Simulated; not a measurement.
## λ, α²F and ρ(T) of TiSiB in the AlB2 type

How good a conductor is TiSiB in the AlB2 type when only phonons scatter, and how much computing does the answer need?

Program: an electronic-structure code. Level of theory: DFT PBE, scalar-relativistic, plane waves, PAW; PAW set soft_1. Results are calculated unless marked as measured.

Most raw output is cut from this account.

The structure was built from a prototype and need not be the compound's stable phase.

### Step 1. The structure

The structure is hexagonal, space group P-6m2 (No. 187). The conventional cell has a = 3.662 Å, b = 3.662 Å, c = 3.845 Å, α = 90.00°, β = 90.00°, γ = 120.00°. Ti has 6 Si at 2.86 Å and 6 B at 2.86 Å nearest. B has 3 Si at 2.11 Å and 6 Ti at 2.86 Å nearest. Nearest to Si lie 3 B at 2.11 Å and 6 Ti at 2.86 Å. Farther neighbours are not listed.

### Step 2. Rough relaxation

Large forces or a large pressure at the start call for a first relaxation with loose thresholds.

File input.yaml:

```yaml
crystal:
  lattice:
    - [3.66193, 0.0, 0.0]
    - [-1.83097, 3.17132, 0.0]
    - [0.0, 0.0, 3.84503]
  atoms:
    - { symbol: Ti, position: [0.0, 0.0, 0.0] }
    - { symbol: B, position: [0.33333333, 0.66666667, 0.5] }
    - { symbol: Si, position: [0.66666667, 0.33333333, 0.5] }
kpoints:
  mp_grid: { grid: [6, 6, 6] }
hamiltonian:
  xc: pbe
  pseudopotentials: { kind: paw, paw: { folder: soft_1 } }
scf:
  occupations: { method: gaussian, width: 0.1 }
output:
  forces: true
  stress: true
  eigenvalues: true
relax:
  adjacent_minimum: "off"
  f_tol: 0.05
  max_steps: 80
  cell: { stress_tol: 0.5 }
```

Command:

```
> dft run input.yaml --threads 4 --pin off --max-ram 12288MiB --backend cpu --events-out ev --progress --plain --runs-dir out
```

Wall time 4.1 s (4 threads of Arm Neoverse V1, shared host); peak memory 0.34 GiB.

Step by step:

```
step  energy less that of the first step (eV)  largest force component (eV/Å)  pressure (GPa)  volume (Å³)
   1                                   0.0000                          0.0000          -24.85        44.65
   2                                  -0.6608                          0.0000          -16.12        39.62
   3                                  -0.9337                          0.0000           -3.47        35.65
   4                                  -0.9498                          0.0000            1.36        34.22
   5                                  -0.9558                          0.0000           -0.11        34.67
  6*                                  -0.9530                          0.0000           -0.13        34.67
```

Relaxation steps marked * repeat the geometry before them on a plane-wave basis chosen anew for their cell, so energy and pressure can jump there.

The run keeps the 12 symmetry operations that it works with, so distortions that break them were not tested.

```
     cell as run  before  after   change
           a (Å)   3.662  3.444   -5.9 %
           b (Å)   3.662  3.444   -5.9 %
           c (Å)   3.845  3.375  -12.2 %
volume (Å³/atom)   14.88  11.56  -22.4 %
```

Final coordinates:

```xyz
3
Lattice="3.4441 0.0000 0.0000 -1.7221 2.9827 0.0000 0.0000 0.0000 3.3753" Properties=species:S:1:pos:R:3 pbc="T T T"
Ti    0.0000    0.0000    0.0000
B     0.0000    1.9884    1.6876
Si    1.7220    0.9942    1.6876
```

This step gave:

| Property | Result |
| --- | --- |
| pressure | -0.1346 GPa |
| volume per atom | 11.56 Å³/atom |
| metallic on mesh | yes |
| gap on the k-mesh | 0 eV |

The largest force is now zero by symmetry and the largest stress component 0.45 GPa.

### Step 3. Relaxation

The structure is brought to rest under this functional.

input.yaml, the sections that differ from step 2:

```yaml
crystal:
  lattice:
    - [3.4440962783, 2.715e-06, 0.0]
    - [-1.7220504904, 2.9826735125, 0.0]
    - [0.0, 0.0, 3.3752536102]
  atoms:
    - { symbol: Ti, position: [0.0, 0.0, 0.0] }
    - { symbol: B, position: [0.3333333333, 0.6666666667, 0.5] }
    - { symbol: Si, position: [0.6666666667, 0.3333333333, 0.5] }
kpoints:
  mp_grid: { grid: [12, 12, 10] }
relax:
  adjacent_minimum: "off"
  f_tol: 0.005
  max_steps: 80
  cell: { stress_tol: 0.05 }
# hamiltonian, scf, output: as in step 2
```

Wall time 6.8 s (4 threads); peak memory 0.41 GiB.

Relaxation path:

| step | energy less that of the first step (eV) | largest force component (eV/Å) | pressure (GPa) | volume (Å³) |
| --- | --- | --- | --- | --- |
| 1 | 0.0000 | 0.0000 | 0.00 | 34.67 |
| 2 | -0.0001 | 0.0000 | -0.09 | 34.72 |
| 3 | -0.0002 | 0.0000 | -0.02 | 34.71 |
| 4 | -0.0002 | 0.0000 | -0.02 | 34.71 |

The log counts 1 steps on a newly chosen plane-wave basis, not all of them marked here; energy and pressure can jump at such steps.

```csv
"conventional cell, symmetrised",before,after,change
a (Å),3.444,3.441,-0.1 %
b (Å),3.444,3.441,-0.1 %
c (Å),3.375,3.384,+0.3 %
volume (Å³/atom),11.56,11.57,+0.1 %
```

The relaxed structure:

```xyz
3
Lattice="3.4412 0.0000 0.0000 -1.7206 2.9802 0.0000 0.0000 0.0000 3.3843" Properties=species:S:1:pos:R:3 pbc="T T T"
Ti    0.0000    0.0000    0.0000
B     0.0000    1.9868    1.6921
Si    1.7206    0.9934    1.6921
```

Numbers from this step:

- pressure: -0.01661 GPa
- volume per atom: 11.57 Å³/atom

The largest force is now zero by symmetry and the largest stress component 0.021 GPa.

### Step 4. Relaxing tightly for phonons

No force is left; the cell is relaxed once more with another smearing and tight thresholds.

input.yaml, the sections that differ from step 3:

```yaml
crystal:
  lattice:
    - [3.4412323245, 2.7127e-06, 0.0]
    - [-1.7206185116, 2.980193257, 0.0]
    - [0.0, 0.0, 3.3842851491]
  atoms:
    - { symbol: Ti, position: [0.0, 0.0, 0.0] }
    - { symbol: B, position: [0.3333333333, 0.6666666667, 0.5] }
    - { symbol: Si, position: [0.6666666667, 0.3333333333, 0.5] }
kpoints:
  mp_grid: { grid: [9, 9, 8] }
scf:
  occupations: { method: methfessel_paxton, width: 0.2 }
relax:
  adjacent_minimum: "off"
  f_tol: 0.001
  max_steps: 60
  cell: { stress_tol: 0.01 }
# hamiltonian, output: as in step 3
```

Elapsed: 3.7 s, on 4 threads; peak memory 0.37 GiB; 13 s of CPU time.

Little changed from the start: no atom moved by 0.005 Å and no cell edge by 0.1 %.

Numbers from this step:

```
pressure : 0.003107 GPa
```

The largest force is now zero by symmetry and the largest stress component 0.0040 GPa, small enough for phonons.

### Step 5. Phonons by linear response: q 2×2×2, k 6×6×6

Couplings are defined for a stable lattice alone, so phonons come first.

File input.yaml:

```yaml
crystal:
  lattice:
    - [3.4416589762, 2.7131e-06, 0.0]
    - [-1.7208318377, 2.980562748, 0.0]
    - [0.0, 0.0, 3.3822744199]
  atoms:
    - { symbol: Ti, position: [0.0, 0.0, 0.0] }
    - { symbol: B, position: [0.3333333333, 0.6666666667, 0.5] }
    - { symbol: Si, position: [0.6666666667, 0.3333333333, 0.5] }
kpoints:
  mp_grid: { grid: [6, 6, 6] }
hamiltonian:
  xc: pbe
  pseudopotentials: { kind: paw, paw: { folder: soft_1 } }
scf:
  occupations: { method: methfessel_paxton, width: 0.2 }
output:
  eigenvalues: true
phonons:
  method: dfpt
  qmesh: [2, 2, 2]
  temperatures: { t_max: 1000, t_step: 50 }
  qpath:
    path:
      - [[0.0, 0.0, 0.0], [0.5, 0.0, 0.0], [0.33333333, 0.33333333, 0.0], [0.0, 0.0, 0.0], [0.0, 0.0, 0.5], [0.5, 0.0, 0.5], [0.33333333, 0.33333333, 0.5], [0.0, 0.0, 0.5]]
      - [[0.5, 0.0, 0.5], [0.5, 0.0, 0.0]]
      - [[0.33333333, 0.33333333, 0.5], [0.33333333, 0.33333333, 0.0]]
    npoints: 10
```

The job ended after 23 s (4 threads; peak memory 0.47 GiB).

Numbers from this step:

```yaml
zero_point_energy: 0.1966 eV/cell
share_of_imaginary_modes_in_the_plain_interpolation_between_solved_wavevectors: 0
highest_frequency_solved_or_plainly_interpolated: 746.2 cm⁻¹
debye_temperature_second_moment: 763 K
```

Solved on the 2×2×2 mesh alone; all other wavevectors are interpolated. The phonon branches at the labelled points (cm⁻¹):

```csv
point,branch 1,branch 2,branch 3,branch 4,branch 5,branch 6,branch 7,branch 8,branch 9
Γ,0,0,0,217,279,279,340,730,730
halfway,93,115,157,234,293,324,368,711,728
M,129,171,174,252,299,307,473,683,727
halfway,148,179,185,249,295,309,478,666,738
K,161,184,202,246,289,312,487,652,746
halfway,111,132,165,237,295,319,391,701,732
Γ,0,0,0,217,279,279,340,730,730
halfway,102,102,157,256,267,267,335,725,725
A,144,144,216,254,254,272,347,721,721
halfway,126,133,207,268,304,346,378,701,716
L,115,122,212,282,314,359,488,664,711
halfway,70,155,190,317,328,357,481,650,718
H,38,167,180,320,355,364,475,637,723
halfway,107,145,197,292,309,346,395,692,718
A,144,144,216,254,254,272,347,721,721
jump to L,115,122,212,282,314,359,488,664,711
halfway,128,129,205,284,294,331,481,673,719
M,129,171,174,252,299,307,473,683,727
jump to H,38,167,180,320,355,364,475,637,723
halfway,119,164,188,285,329,341,481,645,735
K,161,184,202,246,289,312,487,652,746
```

Lowest modes at the softest wavevector of the mesh. The modes at q = (0.000, 0.500, 0.500) (shares of kinetic energy by element, %):

```csv
mode,frequency (cm⁻¹),Ti %,B %,Si %
1,114.8,76,0,24
2,122.2,100,0,0
3,211.7,95,0,5
4,281.9,0,29,71
5,314.0,1,94,6
6,358.8,24,6,70
```

Displacements in mode 1 (114.8 cm⁻¹), the largest set to 1, in the home cell:
```
Ti1  0.00  1.00  0.00
B2   0.00  0.00 -0.13
Si3  0.00  0.00  0.73
```

Displacements in mode 2 (122.2 cm⁻¹), the largest set to 1, in the home cell:
```
Ti1 1.00 0.00 0.00
B2  0.00 0.00 0.00
Si3 0.00 0.00 0.00
```

Among the solved wavevectors the lowest mode, translations apart, is 115 cm⁻¹, so these are real on this k mesh.

### Step 6. Resistivity: q 2×2×2, k 6×6×6, scattering 8×8×8

A first run on coarse meshes.

Edit input.yaml of step 5 so:

```diff
@@ -28 +28,6 @@
     npoints: 10
+  electrical_resistivity:
+    mesh: [8, 8, 8]
+    temperatures: [20.0, 50.0, 77.0, 100.0, 150.0, 200.0, 300.0, 400.0, 600.0, 800.0]
+  superconductivity: { mesh: [8, 8, 8], eliashberg_equations: false }
+  electron_occupations: "off"
```

Run time: 43 s. Hardware: 4 threads; peak memory 0.54 GiB.

This step gave:

| Quantity | Value |
| --- | --- |
| resistivity at 300 K | 43.57 μΩ cm, mean of the axes |
| coupling constant λ | 1.121 |
| density of states at the Fermi level | 0.7887 states/eV a spin and cell |
| log mean phonon energy ħω_log | 19.7 meV |
| transport coupling constant λ_tr | 1.105, 1.105, 1.044 (xx, yy, zz) |
| Drude plasma energy | 4.781, 4.781, 6.378 eV (xx, yy, zz) |
| resistivity times mean free path | 11.15, 11.15, 6.354 × 10⁻¹⁶ Ω m² (xx, yy, zz) |
| second-moment phonon energy ħω₂ | 27.47 meV |

Resistivity, by row:

```csv
T (K),ρ_xx (μΩ cm),ρ_yy,ρ_zz,"ρ by Ziman's lowest order, mean","ρ by relaxation times, mean",within 2 % of the coarser mesh
20,0.03784,0.03784,0.01622,0.06023,0.03952,no
50,1.963,1.963,0.9632,2.215,1.727,no
77,6.272,6.272,3.105,6.163,5.372,no
100,10.75,10.75,5.404,10.06,9.153,no
150,21.08,21.08,10.87,18.97,17.91,no
200,31.39,31.39,16.43,27.98,26.7,no
300,51.61,51.61,27.47,45.99,44.02,no
400,71.32,71.32,38.47,63.92,61,no
600,109,109,60.4,99.28,93.82,no
800,144.2,144.2,82.09,133.7,124.9,no
```

By its own test the run is not converged in the mesh. λ = 1.12 and 43.6 μΩ cm at 300 K. The run's own test puts 83 % between its two finest meshes on the component of the resistivity at 300 K that moves most, so it is not converged. By the run's own test λ moves by 19 % between its two finest scattering meshes.

### Step 7. Resistivity: q 3×3×2, k 9×9×6, scattering 12×12×12

The next rung changes the q mesh, which sets the reach of the force constants and couplings; the k mesh of the density and its response; the scattering mesh, which samples the Fermi surface.

Edit input.yaml of step 6 so:

```diff
@@ -10,3 +10,3 @@
 kpoints:
-  mp_grid: { grid: [6, 6, 6] }
+  mp_grid: { grid: [9, 9, 6] }
 hamiltonian:
@@ -20,3 +20,3 @@
   method: dfpt
-  qmesh: [2, 2, 2]
+  qmesh: [3, 3, 2]
   temperatures: { t_max: 1000, t_step: 50 }
@@ -29,5 +29,4 @@
   electrical_resistivity:
-    mesh: [8, 8, 8]
+    mesh: [12, 12, 12]
     temperatures: [20.0, 50.0, 77.0, 100.0, 150.0, 200.0, 300.0, 400.0, 600.0, 800.0]
-  superconductivity: { mesh: [8, 8, 8], eliashberg_equations: false }
-  electron_occupations: "off"
+  superconductivity: { mesh: [12, 12, 12] }
```

Elapsed: 2.6 min, on 4 threads; peak memory 0.78 GiB; 9.9 min of CPU time.

Numbers from this step:

```yaml
zero_point_energy: 0.1951 eV/cell
highest_frequency_solved_or_plainly_interpolated: 749.3 cm⁻¹
debye_temperature_second_moment: 758 K
resistivity_at_300_k: 39.63 μΩ cm, mean of the axes
coupling_constant_lambda: 1.244
density_of_states_at_the_fermi_level: 0.8401 states/eV a spin and cell
log_mean_phonon_energy_omega_log: 19.89 meV
transport_coupling_constant_lambda_tr: 1.221, 1.221, 1.149 (xx, yy, zz)
drude_plasma_energy: 5.361, 5.361, 6.425 eV (xx, yy, zz)
resistivity_times_mean_free_path: 8.87, 8.87, 6.529 × 10⁻¹⁶ Ω m² (xx, yy, zz)
second_moment_phonon_energy_omega: 27.30 meV
```

By its own test the run is not converged in the mesh. λ = 1.24 and 39.6 μΩ cm at 300 K, against 1.12 and 43.6 in the run with q 2×2×2, k 6×6×6, scattering 8×8×8 (+11.0 % and -9.0 %). The run's own test puts 36 % between its two finest meshes on the component of the resistivity at 300 K that moves most, more than that change. By the run's own test λ moves by 11 % between its two finest scattering meshes.

### Step 8. Resistivity: scattering mesh 18×18×16

The next rung changes the scattering mesh, which samples the Fermi surface.

Edit input.yaml of step 7 so:

```diff
@@ -29,4 +29,4 @@
   electrical_resistivity:
-    mesh: [12, 12, 12]
+    mesh: [18, 18, 16]
     temperatures: [20.0, 50.0, 77.0, 100.0, 150.0, 200.0, 300.0, 400.0, 600.0, 800.0]
-  superconductivity: { mesh: [12, 12, 12] }
+  superconductivity: { mesh: [18, 18, 16] }
```

Wall time 4.1 min (4 threads); peak memory 1.8 GiB; 16 min of CPU time.

Numbers from this step:

```
resistivity at 300 K                 : 37.96 μΩ cm, mean of the axes
coupling constant λ                  : 1.219
density of states at the Fermi level : 0.8298 states/eV a spin and cell
log mean phonon energy ħω_log        : 19.81 meV
transport coupling constant λ_tr     : 1.183, 1.183, 1.133 (xx, yy, zz)
Drude plasma energy                  : 5.426, 5.426, 6.484 eV (xx, yy, zz)
resistivity times mean free path     : 8.637, 8.637, 6.563 × 10⁻¹⁶ Ω m² (xx, yy, zz)
second-moment phonon energy ħω₂      : 27.17 meV
```

By its own test the run is not converged in the mesh. λ = 1.22 and 38.0 μΩ cm at 300 K, against 1.24 and 39.6 in the run with q 3×3×2, k 9×9×6, scattering 12×12×12 (-2.0 % and -4.2 %). The run's own test puts 21 % between its two finest meshes on the component of the resistivity at 300 K that moves most, more than that change.

### Step 9. Resistivity: q 3×3×3, k 9×9×9, scattering 18×18×12

The next rung changes the q mesh, which sets the reach of the force constants and couplings; the k mesh of the density and its response; the scattering mesh, which samples the Fermi surface; the phonon self-energy between the q points, now taken in.

Edit input.yaml of step 8 so:

```diff
@@ -10,3 +10,3 @@
 kpoints:
-  mp_grid: { grid: [9, 9, 6] }
+  mp_grid: { grid: [9, 9, 9] }
 hamiltonian:
@@ -20,3 +20,3 @@
   method: dfpt
-  qmesh: [3, 3, 2]
+  qmesh: [3, 3, 3]
   temperatures: { t_max: 1000, t_step: 50 }
@@ -29,4 +29,4 @@
   electrical_resistivity:
-    mesh: [18, 18, 16]
+    mesh: [18, 18, 12]
     temperatures: [20.0, 50.0, 77.0, 100.0, 150.0, 200.0, 300.0, 400.0, 600.0, 800.0]
-  superconductivity: { mesh: [18, 18, 16] }
+  superconductivity: { mesh: [18, 18, 12] }
```

Elapsed: 8.4 min, on 4 threads; peak memory 3.4 GiB.

Numbers from this step:

* zero point energy: 0.1967 eV/cell
* highest frequency, solved or plainly interpolated: 750.9 cm⁻¹
* Debye temperature (second moment): 761 K
* resistivity at 300 K: 42.06 μΩ cm, mean of the axes
* coupling constant λ: 1.304
* density of states at the Fermi level: 0.8367 states/eV a spin and cell
* log mean phonon energy ħω_log: 19.15 meV
* transport coupling constant λ_tr: 1.294, 1.294, 1.232 (xx, yy, zz)
* Drude plasma energy: 5.42, 5.42, 6.411 eV (xx, yy, zz)
* resistivity times mean free path: 8.605, 8.605, 6.63 × 10⁻¹⁶ Ω m² (xx, yy, zz)
* second-moment phonon energy ħω₂: 26.28 meV

Solved on the 3×3×3 mesh alone; all other wavevectors are interpolated. Phonon branches along the path, in cm⁻¹:

```
    point  branch 1  branch 2  branch 3  branch 4  branch 5  branch 6  branch 7  branch 8  branch 9
        Γ         0         0         0       224       279       279       355       720       720
  halfway        94       122       173       230       289       334       367       703       721
        M       124       177       194       242       300       311       470       685       723
  halfway       157       193       194       236       294       314       478       667       740
        K       180       193       214       227       284       320       488       654       751
  halfway       121       139       177       230       291       327       393       693       727
        Γ         0         0         0       224       279       279       355       720       720
  halfway        86        86       144       239       253       253       346       718       718
        A        58        58       206       248       248       248       340       715       715
  halfway       113       119       214       260       288       338       368       707       718
        L       140       153       222       267       296       364       488       665       715
  halfway       135       151       192       310       320       360       481       632       729
        H       134       146       176       324       355       362       478       600       736
  halfway       122       125       202       290       299       339       381       693       725
        A        58        58       206       248       248       248       340       715       715
jump to L       140       153       222       267       296       364       488       665       715
  halfway       129       153       215       274       292       332       480       675       719
        M       124       177       194       242       300       311       470       685       723
jump to H       134       146       176       324       355       362       478       600       736
  halfway       156       157       192       282       326       343       484       628       744
        K       180       193       214       227       284       320       488       654       751
```

By its own test the run is not converged in the mesh. λ = 1.30 and 42.1 μΩ cm at 300 K, against 1.24 and 39.6 in the run with q 3×3×2, k 9×9×6, scattering 12×12×12 (+4.8 % and +6.1 %). The run's own test puts 15 % between its two finest meshes on the component of the resistivity at 300 K that moves most, more than that change. By the run's own test λ moves by 11 % between its two finest scattering meshes.

(Continued in part 2 of 2.)

[Logs are printed without paths, hosts, clocks, repeated set-up lines and the standing remarks that a program may print on its own settings, such as how far it seeks lower states.]

[Hosts, paths, dates, database ids (printed as entryN), source tags and the programs' standing remarks are cut or masked in the printed files.]
